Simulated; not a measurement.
# Se_i (6-fold void) (0) in a 54-atom cell of CdSe (F-43m)

How does the lattice of CdSe (F-43m) respond to Se_i (6-fold void) at charge 0, and which states lie at the filling edge? The model is a cell of 54 host atoms with 1 Se put in.

Calculated with an electronic-structure code; plane-wave PAW DFT, r2SCAN and PBEsol; relaxation and single points of a defect supercell.

## Step 1: Starting point

The cell holds 55 atoms: 27 Cd and 28 Se. Its edges and angles: a = 13.012 Å, b = 13.012 Å, c = 13.012 Å, α = 60.0°, β = 60.0°, γ = 60.0°. It derives from CdSe (space group F-43m). Nearest the centre at fractional (0.708, 0.208, 0.875): Se55 at 0.00 Å, Cd37 at 2.54 Å, Se42 at 2.54 Å, Cd47 at 2.54 Å, Se38 at 2.54 Å, Cd43 at 2.54 Å, Se48 at 2.54 Å, Se20 at 3.98 Å.

As a file:

```xyz
55
Lattice="0.0000 9.2011 9.2011 9.2011 0.0000 9.2011 9.2011 9.2011 0.0000" Properties=species:S:1:pos:R:3 pbc="T T T"
Cd    0.0000    0.0000    0.0000
Se    1.5335    1.5335    1.5335
Cd    3.0670    3.0670    0.0000
Se    4.6006    4.6006    1.5335
Cd    6.1341    6.1341    0.0000
Se    7.6676    7.6676    1.5335
Cd    3.0670    0.0000    3.0670
Se    4.6006    1.5335    4.6006
Cd    6.1341    3.0670    3.0670
Se    7.6676    4.6006    4.6006
Cd    9.2011    6.1341    3.0670
Se   10.7347    7.6676    4.6006
Cd    6.1341    0.0000    6.1341
Se    7.6676    1.5335    7.6676
Cd    9.2011    3.0670    6.1341
Se   10.7347    4.6006    7.6676
Cd   12.2682    6.1341    6.1341
Se   13.8017    7.6676    7.6676
Cd    0.0000    3.0670    3.0670
Se    1.5335    4.6006    4.6006
Cd    3.0670    6.1341    3.0670
Se    4.6006    7.6676    4.6006
Cd    6.1341    9.2011    3.0670
Se    7.6676   10.7347    4.6006
Cd    3.0670    3.0670    6.1341
Se    4.6006    4.6006    7.6676
Cd    6.1341    6.1341    6.1341
Se    7.6676    7.6676    7.6676
Cd    9.2011    9.2011    6.1341
Se   10.7347   10.7347    7.6676
Cd    6.1341    3.0670    9.2011
Se    7.6676    4.6006   10.7347
Cd    9.2011    6.1341    9.2011
Se   10.7347    7.6676   10.7347
Cd   12.2682    9.2011    9.2011
Se   13.8017   10.7347   10.7347
Cd    0.0000    6.1341    6.1341
Se    1.5335    7.6676    7.6676
Cd    3.0670    9.2011    6.1341
Se    4.6006   10.7347    7.6676
Cd    6.1341   12.2682    6.1341
Se    7.6676   13.8017    7.6676
Cd    3.0670    6.1341    9.2011
Se    4.6006    7.6676   10.7347
Cd    6.1341    9.2011    9.2011
Se    7.6676   10.7347   10.7347
Cd    9.2011   12.2682    9.2011
Se   10.7347   13.8017   10.7347
Cd    6.1341    6.1341   12.2682
Se    7.6676    7.6676   13.8017
Cd    9.2011    9.2011   12.2682
Se   10.7347   10.7347   13.8017
Cd   12.2682   12.2682   12.2682
Se   13.8017   13.8017   13.8017
Se    9.9679   14.5685    8.4344
```

Known beforehand: the electronic dielectric constant, 8.42, and the static one, 12.20, computed on the host (DFPT, PBEsol, on the r2SCAN cell), and a cell off the functional's own equilibrium shifts the ionic part.

The cell's shortest repeat is 13.0 Å.

## Step 2: Relaxing the atoms, r2SCAN

Random displacements of about 0.05 Å break the site symmetry at the start, so that the relaxation can reach a distorted minimum if there is one. Forces are taken at one point at (¼, ¼, ¼).

q0.relax/input.yaml reads:

```yaml
crystal:
  lattice:
    - [0.0, 3.0670449, 3.0670449]
    - [3.0670449, 0.0, 3.0670449]
    - [3.0670449, 3.0670449, 0.0]
  atoms:
    - { symbol: Cd, position: [0.0, 0.0, 0.0] }
    - { symbol: Se, position: [0.25, 0.25, 0.25] }
  supercell: [3, 3, 3]
  defects:
    - { interstitial: { symbol: Se, position: [0.708333, 0.208333, 0.875] } }
basis:
  ecutwfc: 500
  xc_grid: 2
hamiltonian:
  xc: r2scan
kpoints:
  mp_grid: { grid: [1, 1, 1], shift: [0.25, 0.25, 0.25] }
scf:
  occupations: { method: fixed }
  max_iter: 100
output:
  forces: true
  charged_corrections: { epsilon: 8.42, static_epsilon: 12.2 }
relax:
  f_tol: 0.02
  max_steps: 80
  random_displacement: { amplitude: 0.05, seed: 473 }
checkpoint:
  write: "../q0.relax.run"
  compress: false
  write_wavefunctions: true
  write_every: 100000
```

Started as:

```
$ dft run input.yaml --threads 10 --pin off --max-ram 37683MiB --backend cuda --events-out ev --progress --plain --runs-dir out
```

Numbers of over 12 decimals in the logs are rounded to 6 here.

The log of the run:

```text
[... repeated set-up lines and file paths are left out, and long positions are rounded to six places ...]
Engine: dft, x86_64-unknown-linux-gnu
Pseudopotentials: kind: paw
Pseudopotential: Cd, paw, valence charge 20, recommended cutoff 500 eV (meta_gga), Cd.paw
Pseudopotential: Se, paw, valence charge 16, recommended cutoff 500 eV (meta_gga), Se.paw
Functional definition: r2SCAN
  parameter k0 = 0.174
  parameter k1 = 0.065
  parameter a1 = 4.9479
  exchange = r2scan_x(k0 = k0, k1 = k1, a1 = a1)
  correlation = r2scan_c
device memory: the entry about to start is reckoned to put 8.0 GiB on a device that reports 78.6 GiB free
GPU FFT provider: cuFFT
GPU libraries: cuBLAS 13.8.2, cuFFT 12.4.0, cuSOLVER 12.3.4
Crystal: 55 atoms, lattice volume = 1557.952 Å³
Basis set: ecut = 500 eV, 39597 PW (Γ), exchange–correlation on 192×192×192 points (8 copies of the dense FFT grid, shifted against one another)
Bands: 593, of which v1, the nominal top of the filled ones, is band 494 counted from 1 (493 counted from 0)
Symmetry: 1 space group operations
k-points: 1
Non-local potential: Cd, projectors of the file, l = 0: 3, l = 1: 2, l = 2: 2, l = 3: 1
Non-local potential: Se, projectors of the file, l = 0: 2, l = 1: 2, l = 2: 3, l = 3: 1
PAW form: soft (Blöchl's): semilocal exchange-correlation on the pseudo side does not see the compensation charge
PAW frozen core: Cd, regenerated for the run's functional (the file was generated under x = pbe(κ = 0.804, μ = 0.219515), c = pbe(β = 0.066725))
PAW frozen core: Se, regenerated for the run's functional (the file was generated under x = pbe(κ = 0.804, μ = 0.219515), c = pbe(β = 0.066725))
PAW one-centre angular grid: Cd, 590 points (default); XC on 160 Gauss nodes
PAW one-centre angular grid: Se, 590 points (default); XC on 160 Gauss nodes
Initial density: superposition of atomic densities (neutral atoms: chi_scale 0, normalization atom), corrected by the library's trained network
Initial wavefunctions: pseudopotential atomic-orbital guess
GPU buffer pool allocated for 884736 grid points (all kernels)
GPU transforms: local potential and band sums: pruned to the plane-wave sphere, on 96×96×96
Functional: x = r2scan, c = r2scan; τ floored in thin density (d = 2e-4 eV/Å³)
SCF iter   1: F=—  HF=-376662.144614 eV  |F-HF|=—  |Δ(HF+E_count)|=         —  Δρ=6.52e-3  dr2=6.14e-1  dr2_τ=4.29e-1  ethr=1.77e-3  ⟨swp⟩=5.0  Hψ=1639  notcnv=0  defer=97
preconditioner: auto → Resta (q_TF=auto, 2.529 Å⁻¹)  ε∞=3.8  [insulator: Δε(μ)=0.316 eV  Ē_g=12.510 eV  n_scr=410 (ndim 8)  ℏωp=20.9 eV  f_vac=0.207  ε∞_Penn≈3.8]
SCF iter   2: F=—  HF=-376662.307554 eV  |F-HF|=—  |Δ(HF+E_count)|=   1.63e-1  Δρ=3.49e-3  dr2=1.44e-1  dr2_τ=1.48e-2  ethr=6.21e-5  ⟨swp⟩=3.0  Hψ=1048  notcnv=0  defer=97
SCF iter   3: F=—  HF=-376662.335054 eV  |F-HF|=—  |Δ(HF+E_count)|=   2.75e-2  Δρ=1.09e-3  dr2=2.04e-2  dr2_τ=1.11e-3  ethr=1.45e-5  ⟨swp⟩=3.0  Hψ=888  notcnv=0  defer=97
SCF iter   4: F=—  HF=-376662.347020 eV  |F-HF|=—  |Δ(HF+E_count)|=   1.20e-2  Δρ=3.05e-4  dr2=3.04e-3  dr2_τ=8.21e-5  ethr=2.06e-6  ⟨swp⟩=2.0  Hψ=886  notcnv=0  defer=97
SCF iter   5: F=—  HF=-376662.351625 eV  |F-HF|=—  |Δ(HF+E_count)|=   4.61e-3  Δρ=1.61e-4  dr2=1.13e-3  dr2_τ=2.71e-5  ethr=3.08e-7  ⟨swp⟩=2.0  Hψ=980  notcnv=0  defer=97
SCF iter   6: F=—  HF=-376662.351641 eV  |F-HF|=—  |Δ(HF+E_count)|=   1.57e-5  Δρ=6.46e-5  dr2=1.49e-4  dr2_τ=1.65e-6  ethr=1.14e-7  ⟨swp⟩=2.0  Hψ=717  notcnv=0  defer=97
SCF iter   7: F=—  HF=-376662.351665 eV  |F-HF|=—  |Δ(HF+E_count)|=   2.39e-5  Δρ=1.93e-5  dr2=1.16e-5  dr2_τ=2.52e-7  ethr=1.51e-8  ⟨swp⟩=2.0  Hψ=884  notcnv=0  defer=97
SCF iter   8: F=-376662.351667 eV  HF=-376662.351667 eV  |F-HF|=1.93e-7  |Δ(HF+E_count)|=   2.41e-6  Δρ=6.87e-6  dr2=1.25e-6  dr2_τ=4.08e-8  ethr=1.01e-9  ⟨swp⟩=4.0  Hψ=1665  notcnv=0
SCF 1 converged in 8 iterations: F = -376662.351667 eV  dr2 = 1.25e-6
  greatest PAW one-centre occupation: 1.002 electrons in one spin orbital (limit 2), on the Cd atom at site 42 (counted from 0), in its partial waves of l = 1
relax step   1: F+E_penalty+E_count = -376662.35166697 eV  Δ(F+E_penalty+E_count) = +0.000e0 eV  max|allowed force component| = 3.109e0 eV/Å  Δτ_max = 0.0000 Å  (8 SCF iters, dr2 threshold 1.00e-5 eV, accepted)
[... the SCF cycles and remarks between the steps are left out from here to the last step ...]
relax step   2: F+E_penalty+E_count = -376664.51522897 eV  Δ(F+E_penalty+E_count) = -2.164e0 eV  max|allowed force component| = 1.449e0 eV/Å  Δτ_max = 0.1990 Å  (6 SCF iters, dr2 threshold 1.00e-4 eV, accepted)
relax step   3: F+E_penalty+E_count = -376665.14017573 eV  Δ(F+E_penalty+E_count) = -6.249e-1 eV  max|allowed force component| = 7.918e-1 eV/Å  Δτ_max = 0.1948 Å  (6 SCF iters, dr2 threshold 1.00e-4 eV, accepted)
relax step   4: F+E_penalty+E_count = -376665.58869658 eV  Δ(F+E_penalty+E_count) = -4.485e-1 eV  max|allowed force component| = 6.728e-1 eV/Å  Δτ_max = 0.1917 Å  (6 SCF iters, dr2 threshold 1.00e-4 eV, accepted)
relax step   5: F+E_penalty+E_count = -376665.90423934 eV  Δ(F+E_penalty+E_count) = -3.155e-1 eV  max|allowed force component| = 4.831e-1 eV/Å  Δτ_max = 0.1939 Å  (6 SCF iters, dr2 threshold 1.00e-4 eV, accepted)
relax step   6: F+E_penalty+E_count = -376666.05322260 eV  Δ(F+E_penalty+E_count) = -1.490e-1 eV  max|allowed force component| = 3.417e-1 eV/Å  Δτ_max = 0.2000 Å  (6 SCF iters, dr2 threshold 1.00e-4 eV, accepted)
relax step   7: F+E_penalty+E_count = -376666.12857408 eV  Δ(F+E_penalty+E_count) = -7.535e-2 eV  max|allowed force component| = 3.221e-1 eV/Å  Δτ_max = 0.2000 Å  (6 SCF iters, dr2 threshold 5.84e-5 eV, accepted)
relax step   8: F+E_penalty+E_count = -376666.17894735 eV  Δ(F+E_penalty+E_count) = -5.037e-2 eV  max|allowed force component| = 2.383e-1 eV/Å  Δτ_max = 0.2000 Å  (6 SCF iters, dr2 threshold 5.19e-5 eV, accepted)
relax step   9: F+E_penalty+E_count = -376666.21508168 eV  Δ(F+E_penalty+E_count) = -3.613e-2 eV  max|allowed force component| = 1.700e-1 eV/Å  Δτ_max = 0.1952 Å  (6 SCF iters, dr2 threshold 3.11e-5 eV, accepted)
relax step  10: F+E_penalty+E_count = -376666.24756137 eV  Δ(F+E_penalty+E_count) = -3.248e-2 eV  max|allowed force component| = 5.750e-2 eV/Å  Δτ_max = 0.2000 Å  (7 SCF iters, dr2 threshold 1.47e-5 eV, accepted)
relax step  11: F+E_penalty+E_count = -376666.25271056 eV  Δ(F+E_penalty+E_count) = -5.149e-3 eV  max|allowed force component| = 2.031e-2 eV/Å  Δτ_max = 0.0422 Å  (8 SCF iters, accepted)
SCF iter   1: F=—  HF=-376666.189080 eV  |F-HF|=—  |Δ(HF+E_count)|=         —  Δρ=6.34e-4  dr2=5.74e-3  dr2_τ=8.64e-2  ethr=6.20e-6  ⟨swp⟩=5.0  Hψ=1377  notcnv=0  defer=97
SCF iter   2: F=—  HF=-376666.229154 eV  |F-HF|=—  |Δ(HF+E_count)|=   4.01e-2  Δρ=2.90e-4  dr2=6.77e-4  dr2_τ=8.30e-5  ethr=5.81e-7  ⟨swp⟩=2.0  Hψ=1153  notcnv=0  defer=97
SCF iter   3: F=—  HF=-376666.229423 eV  |F-HF|=—  |Δ(HF+E_count)|=   2.69e-4  Δρ=1.13e-4  dr2=1.15e-4  dr2_τ=1.30e-5  ethr=6.85e-8  ⟨swp⟩=2.0  Hψ=986  notcnv=0  defer=97
SCF iter   4: F=—  HF=-376666.252808 eV  |F-HF|=—  |Δ(HF+E_count)|=   2.34e-2  Δρ=2.78e-5  dr2=1.54e-5  dr2_τ=4.51e-7  ethr=1.16e-8  ⟨swp⟩=2.0  Hψ=986  notcnv=0  defer=90
SCF iter   5: F=—  HF=-376666.252813 eV  |F-HF|=—  |Δ(HF+E_count)|=   5.21e-6  Δρ=1.02e-5  dr2=2.15e-6  dr2_τ=4.76e-8  ethr=1.56e-9  ⟨swp⟩=2.0  Hψ=925  notcnv=0  defer=90
SCF iter   6: F=—  HF=-376666.252813 eV  |F-HF|=—  |Δ(HF+E_count)|=   6.00e-8  Δρ=4.88e-6  dr2=4.28e-7  dr2_τ=6.27e-9  ethr=2.17e-10  ⟨swp⟩=2.0  Hψ=942  notcnv=0  defer=90
SCF iter   7: F=-376666.252813 eV  HF=-376666.252813 eV  |F-HF|=3.43e-9  |Δ(HF+E_count)|=   6.75e-8  Δρ=1.30e-6  dr2=3.02e-8  dr2_τ=7.14e-10  ethr=1.01e-11  ⟨swp⟩=4.0  Hψ=1818  notcnv=0
SCF 12 converged in 7 iterations: F = -376666.252813 eV  dr2 = 3.02e-8
relax step  12: F+E_penalty+E_count = -376666.25281315 eV  Δ(F+E_penalty+E_count) = -1.026e-4 eV  max|allowed force component| = 1.547e-2 eV/Å  Δτ_max = 0.0149 Å  (7 SCF iters, accepted)
NSCF: frozen V_eff on 1 k-points
the band table was solved once a step of the walk had ended and its energy, with any forces and stress, was formed, with the checks that follow a solve (2460 applications of the Hamiltonian). They found nothing against the state; [...]
iter 1 solved again at ethr=3.05e-12 eV; its pass at ethr=3.10e-3 eV (dr2=3.01e-8 eV) is discarded
SCF iter   1: F=—  HF=-376666.252813 eV  |F-HF|=—  |Δ(HF+E_count)|=         —  Δρ=1.30e-6  dr2=3.02e-8  dr2_τ=7.15e-10  ethr=3.05e-12  ⟨swp⟩=2.0  Hψ=2139  notcnv=0
SCF iter   2: F=-376666.252813 eV  HF=-376666.252813 eV  |F-HF|=2.97e-9  |Δ(HF+E_count)|=  4.07e-10  Δρ=7.39e-7  dr2=1.13e-8  dr2_τ=3.86e-10  ethr=3.05e-12  ⟨swp⟩=3.0  Hψ=1477  notcnv=0
SCF 13 converged in 2 iterations: F = -376666.252813 eV  dr2 = 1.13e-8
NSCF: frozen V_eff on 1 k-points
the band table was solved once a step of the walk had ended and its energy, with any forces and stress, was formed, with the checks that follow a solve (1949 applications of the Hamiltonian). They found nothing against the state; [...]
SCF converged after 2 iterations
Free energy (F): -376666.252813 eV
Harris-Foulkes:  -376666.252813 eV  (|F-HF|=2.97e-9)
Internal energy: -376666.252813 eV  (E = F + TS)
E sigma→0 (E₀):  -376666.252813 eV
Fermi energy:    7.351648 eV
--- Per-component energies (eV) ---
  E_band       = -25542.254014
  E_kinetic    = 16985.109589
  E_local      = -175563.942793  (includes V_loc(G=0)·N_el)
  E_nonlocal   = -15733.118512
  E_hartree    = 83564.921322
  E_xc         = -7300.768667
  E_vxc        = -9604.513696  (∫ρ·V_xc dr)
  E_paw        = -164772.439796  (= ΣΔE_a)
  E_vpaw       = -9368.679961  (= ΣTr[D̂ρ^β])
  E_aug_tail   = -0.005687  (compensation charges beyond the density's cutoff)
  E_vtau       = 613.053813  (kinetic-family band-sum trace: ∫τ·v_τ [+ j·A + Jᵃ·Aᵃ] dr)
  E_ewald      = -113781.345895
  E_core_change = -64.662376  (= ΣΔE_core)
  E_smearing   = -0.000000  (= −TS)
  E_closure    = 0.000000  (closes the sum)
  Σ components = -376666.252813   (vs F -376666.252813, Δ=0.00e0)
--- Forces (eV/Å), atoms counted from 1 ---
  atom   1  Cd     0.00062150    -0.00790299    -0.00516576
  atom   2  Se     0.00869298     0.00249297     0.00214600
  [... 17 atoms left out ...]
  atom  20  Se     0.00501619     0.01195311    -0.00841078
  [... 4 atoms left out ...]
  atom  25  Cd    -0.00042958    -0.00397211     0.00900405
  [... 4 atoms left out ...]
  atom  30  Se     0.00652132     0.00146486    -0.00839948
  [... 6 atoms left out ...]
  atom  37  Cd    -0.00083805    -0.00195758     0.00523328
  atom  38  Se     0.00913973     0.01233685     0.00094211
  [... 3 atoms left out ...]
  atom  42  Se     0.01254628    -0.00164642    -0.00010191
  atom  43  Cd    -0.00495124     0.00313106    -0.00151165
  [... 3 atoms left out ...]
  atom  47  Cd    -0.01101896     0.00004119     0.00149266
  atom  48  Se    -0.00166352     0.00177313     0.00987747
  [... 6 atoms left out ...]
  atom  55  Se     0.00816396    -0.00651169    -0.00008183
  max |Σ_I F_I| component: 1.89e-3 eV/Å
--- Band table (eV) ---
  k-point 0: bands = ["-97.4107", "-97.4089", "-97.4062", "-97.4057", [... 585 left out ...] "15.6311", "15.6607", "15.7226", "15.8596"]
--- Relaxed structure (12 steps of the walk, 12 accepted, 0 SCFs on fresh bases) ---
  F+E_penalty+E_count = -376666.25281315 eV   max|allowed force component| = 1.547e-2 eV/Å
  atoms:
    - { symbol: Cd, position: [0.008227, -0.000227, -0.006844] }
    - { symbol: Se, position: [0.081037, 0.086384, 0.080296] }
    [... 17 atoms left out ...]
    - { symbol: Se, position: [0.416038, 0.086322, 0.080061] }
    [... 4 atoms left out ...]
    - { symbol: Cd, position: [0.334538, 0.336050, -0.004904] }
    [... 4 atoms left out ...]
    - { symbol: Se, position: [0.418578, 0.417790, 0.745985] }
    [... 6 atoms left out ...]
    - { symbol: Cd, position: [0.663776, -0.001690, -0.007116] }
    - { symbol: Se, position: [0.769172, -0.029425, 0.153090] }
    [... 3 atoms left out ...]
    - { symbol: Se, position: [0.751932, 0.080781, 0.741464] }
    - { symbol: Cd, position: [0.645573, 0.373035, 0.001389] }
    [... 3 atoms left out ...]
    - { symbol: Cd, position: [0.669081, 0.330521, 0.666150] }
    - { symbol: Se, position: [0.749466, 0.420786, 0.744250] }
    [... 6 atoms left out ...]
    - { symbol: Se, position: [0.769987, 0.160177, 0.963632] }
```

It took 19 s on 1 × NVIDIA H100 80GB HBM3 with 10 threads of AMD EPYC 7R13 (Zen 3), shared host; peak memory 2.9 GiB.

Relaxation path:

```
step  energy less that of the first step (eV)  largest force component (eV/Å)
   1                                   0.0000                          3.1095
   2                                  -2.1636                          1.4491
   3                                  -2.7885                          0.7918
   4                                  -3.2370                          0.6728
   5                                  -3.5526                          0.4831
   6                                  -3.7016                          0.3417
   7                                  -3.7769                          0.3221
   8                                  -3.8273                          0.2383
   9                                  -3.8634                          0.1700
  10                                  -3.8959                          0.0575
  11                                  -3.9010                          0.0203
  12                                  -3.9011                          0.0155
```

The atoms that moved most (Å, from the sites as typed, ahead of the random displacement, the mean shift of all atoms taken out):

```
atom      dx      dy      dz  length
Se55   0.370   1.380   0.121   1.434
Se38  -0.398   0.815  -0.865   1.253
Cd43   0.375  -0.184   0.168   0.450
Cd39   0.370   0.112  -0.129   0.408
Se22   0.090  -0.107  -0.030   0.143
Se26   0.091  -0.088  -0.049   0.136
Cd37  -0.084  -0.095  -0.046   0.135
Cd27   0.113  -0.056   0.000   0.126
```

The largest force component ends at 0.0155 eV/Å, within the tolerance of 0.02 eV/Å. The energy fell by 3.90 eV, counted from the randomly displaced start.

Neighbours of Se55 at the end:

```
atom  distance (Å)
Se38         2.466
Cd43         2.572
 Cd1         2.834
Cd37         2.842
Se48         3.146
 Se6         3.645
Se42         3.659
Cd47         3.900
Cd11         3.916
```

(Continued in part 2 of 2.)

[Logs are printed without paths, hosts, clocks, repeated set-up lines and the standing remarks that a program may print on its own settings, such as how far it seeks lower states.]

[Hosts, paths, dates, database ids (printed as entryN), source tags and the programs' standing remarks are cut or masked in the printed files.]

[A defect's name tells the site on which it was built; relaxed atoms can leave that site.]

[For some hosts the program warned that the k-mesh of the response run may be too coarse for force constants and the static dielectric constant; such warnings are not shown here.]
